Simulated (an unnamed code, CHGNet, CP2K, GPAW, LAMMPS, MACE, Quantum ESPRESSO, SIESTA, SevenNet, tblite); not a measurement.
# GPAW runs on glassy 67SiO2-13Li2O-10Na2O-10SrO (mol %) (113 atoms), part 2 of 2

Aim: run glassy 67SiO2-13Li2O-10Na2O-10SrO (mol %) (113 atoms) in GPAW and see how near its forces come to a plane-wave reference.

Program: GPAW 26.7.0; the method stands at each step. Banners, paths, timers and routine set-up lines are dropped from the logs unmarked, and long logs keep their key lines alone; longer cuts are marked.

So far. Step 2 (PBE, LCAO dzp, h 0.18 Å): Forces lie 25 % from the reference's. Step 3 (PBE, LCAO dzp, h 0.16 Å): Against the first run (25 %), the force difference from the reference is 25 %: the change moves forces by 18 meV/Å r.m.s., so most of the difference comes from elsewhere.

## Step 4: PBE, LCAO sz(dzp), h 0.18 Å

Method: Kohn-Sham DFT, PBE, PAW, atomic orbitals (sz(dzp)).

run.py reads:

```python
import numpy as np
from ase.io import read
from gpaw import GPAW, FermiDirac

atoms = read("structure.xyz")
atoms.calc = GPAW(
    mode="lcao",
    basis="sz(dzp)",
    h=0.18,
    xc="PBE",
    kpts={"size": (1, 1, 1), "gamma": True},
    occupations=FermiDirac(0.05),
    maxiter=200,
    symmetry={"point_group": False},
    txt="gpaw.txt",
)
energy = atoms.get_potential_energy(force_consistent=True)
forces = atoms.get_forces()
print(f"energy {energy:.6f} eV")
print("forces (eV/A)")
for i, (a, f) in enumerate(zip(atoms, forces)):
    print(f"{i:4d} {a.symbol:2s} {f[0]:10.5f} {f[1]:10.5f} {f[2]:10.5f}")
print(f"Fermi level {atoms.calc.get_fermi_level():.4f} eV")
for k in range(len(atoms.calc.get_ibz_k_points())):
    for s in range(atoms.calc.get_number_of_spins()):
        e = atoms.calc.get_eigenvalues(kpt=k, spin=s)
        n = np.searchsorted(e, atoms.calc.get_fermi_level())
        print(f"k {k} spin {s} levels about the Fermi level:", np.round(e[max(n - 6, 0):n], 4).tolist(), "|", np.round(e[n:n + 6], 4).tolist())
```

structure.xyz reads:

```xyz
113
Lattice="11.37190 0.00000 0.00000 0.00000 11.37190 0.00000 0.00000 0.00000 11.37190" Properties=species:S:1:pos:R:3 pbc="T T T"
[... 113 atom lines left out: the same atoms as in the first run ...]
```

Started as:

```console
$ OMP_NUM_THREADS=1 python run.py > output.txt
```

The log of the run:

```text
energy -569.918429 eV
forces (eV/A)
   0 Si   -0.25526    4.06657   -0.31525
   1 Si    0.78468    0.32644    0.75751
   2 Si    2.75674   -2.86479    4.05667
   3 Si   -1.49366   -2.13460    0.84142
   4 Si   -1.50176    1.37379    3.92416
   5 Si    1.81964   -6.91460   -3.17412
   6 Si   -2.54754   -0.06532    1.66331
   7 Si   -1.03553   -1.28788   -1.99542
   8 Si   -2.75287   -1.81073   -2.86184
   9 Si    2.50854   -1.95065   -2.53318
  10 Si    2.28542   -2.19390   -2.16103
  11 Si   -0.81258    2.05933    1.60660
[...]
108 O    -0.31534    1.27692   -1.92304
 109 O    -3.30034   -0.79705   -0.38934
 110 O    -1.35819   -0.71714   -0.41533
 111 O    -4.14079    0.98428    1.06338
 112 O     0.10435    0.26880    4.76148
Fermi level 5.6936 eV
k 0 spin 0 levels about the Fermi level: [3.8572, 3.9108, 4.059, 4.1327, 4.2752, 4.6455] | [6.7416, 8.1743, 8.2136, 8.3073, 8.4972, 8.6496]
```

gpaw.txt:

```text
Input parameters:
  mode=LCAO(),
  basis={'default': 'sz(dzp)'},
  h=0.18,
  kpts=MonkhorstPack(size=(1, 1, 1), gamma=True),
  maxiter=200,
  occupations=Occupations(name='fermi-dirac', width=0.05, fixmagmom=False),
  symmetry=Symmetry(point_group=False),
  xc=XC(name='PBE')
[... lines left out ...]
  Fermi-Dirac:
[... lines left out ...]
convergence criteria:
- Maximum [total energy] change in last 3 cyles: 0.0005 eV / valence electron
[... lines left out ...]
Converged in 10 steps
[... lines left out ...]
  Free energy:    -569.918429
[... lines left out ...]
Fermi level: 5.694
[... lines left out ...]
|          0 |       -30.655 |     2.000 |
|        ... |               |           |
|        292 |         3.570 |     2.000 |
|        293 |         3.733 |     2.000 |
[...]
|        307 |         8.827 |     0.000 |
|        ... |               |           |
|        363 |        12.732 |     0.000 |
Gap: 2.096 eV
Transition (v -> c):
  (s=0, k=0, n=299, [0.00, 0.00, 0.00]) -> (s=0, k=0, n=300, [0.00, 0.00, 0.00])
No difference between direct/indirect transitions
```

Against the reference:

```
r.m.s. force component                           : 2.251 eV/Å
r.m.s. difference of force components            : 1219 meV/Å
longest difference of force vectors              : 4429 meV/Å
force difference over r.m.s. force               : 91.49 %
slope of forces against the reference's          : 1.509
correlation of force components                  : 0.8931
gap (highest filled to lowest empty level) : 2.096 eV
gap difference                                   : -0.7872 eV
```

This is a coarse setting, run to see what it loses.

Against the first run (25 %), the force difference from the reference is 91 %, with 482 basis functions against 1485: the smaller basis costs accuracy.

## Step 5: Side by side

Differences are against the plane-wave reference, forces as r.m.s. over components; share is that over the reference's r.m.s. force, slope the least-squares factor from reference forces to these. Total energies of different programs have different zeros and aren't compared.

| run | Δ force, r.m.s. (meV/Å) | share (%) | slope | Δ gap (eV) |
| --- | --- | --- | --- | --- |
| reference | - | - | - | - |
| GPAW PBE, LCAO dzp, h 0.18 Å | 329 | 24.7 | 1.158 | -0.0429 |
| GPAW PBE, LCAO dzp, h 0.16 Å | 327 | 24.5 | 1.158 | -0.0412 |
| GPAW PBE, LCAO sz(dzp), h 0.18 Å (coarse) | 1219 | 91.5 | 1.509 | -0.787 |

Rows marked coarse were listed beforehand as settings not expected to be converged; some can still land near the reference.

Within one program, basis, potentials and functional, energies share a zero. Each run against its twin at the usual cutoff or grid and solver:

| run | twin | Δ energy (meV/atom) | Δ force, r.m.s. (meV/Å) |
| --- | --- | --- | --- |
| GPAW PBE, LCAO dzp, h 0.16 Å | LCAO dzp, h 0.18 Å | -33.8 | 17.7 |

## Step 6: What came out

```
nearest in forces : a tie at 25 % of 2 runs: GPAW PBE, LCAO dzp, h 0.18 Å; GPAW PBE, LCAO dzp, h 0.16 Å
```

In words: The PBE runs in local orbitals, coarse settings apart, differ by 25 % in each run; basis, grid and potentials can all enter. Runs with settings chosen to be coarse differ by 91 % (GPAW PBE, LCAO sz(dzp), h 0.18 Å), their programs' other errors included. GPAW PBE, LCAO dzp, h 0.16 Å stiffens the forces by a factor of 1.16 while following their directions (correlation 0.987); the difference isn't even, but is largest on one element. At the same functional, gaps differ from the reference's 2.88 eV by between -0.79 and -0.04 eV. The potentials hold different valence shells: 636 electrons in the reference, 600 in GPAW; this bears on differences. The quench rate of 25 K/ps is many orders above laboratory rates, so the cell is likely richer in defects and strain than a real sample. The network of bonds at the start is that of the classical potential that made the cell, and needn't be the one that DFT or experiment would give. The reference's stress is far from hydrostatic: its diagonal is 3.7, 2.6, 5.8 GPa, compression counted positive. The electronic-structure runs sample only Γ, in a cell whose shortest periodic width is 11 Å.

[Also dropped from logs without a mark: logging warnings of Python, and SIESTA's first energy breakdown and zero terms.]

[Logs are printed without paths, hosts, clocks, repeated set-up lines and the standing remarks that a program may print on its own settings, such as how far it seeks lower states.]

[Hosts, paths, dates, database ids (printed as entryN), source tags and the programs' standing remarks are cut or masked in the printed files.]

[This study's Quantum ESPRESSO runs used version 7.5.]
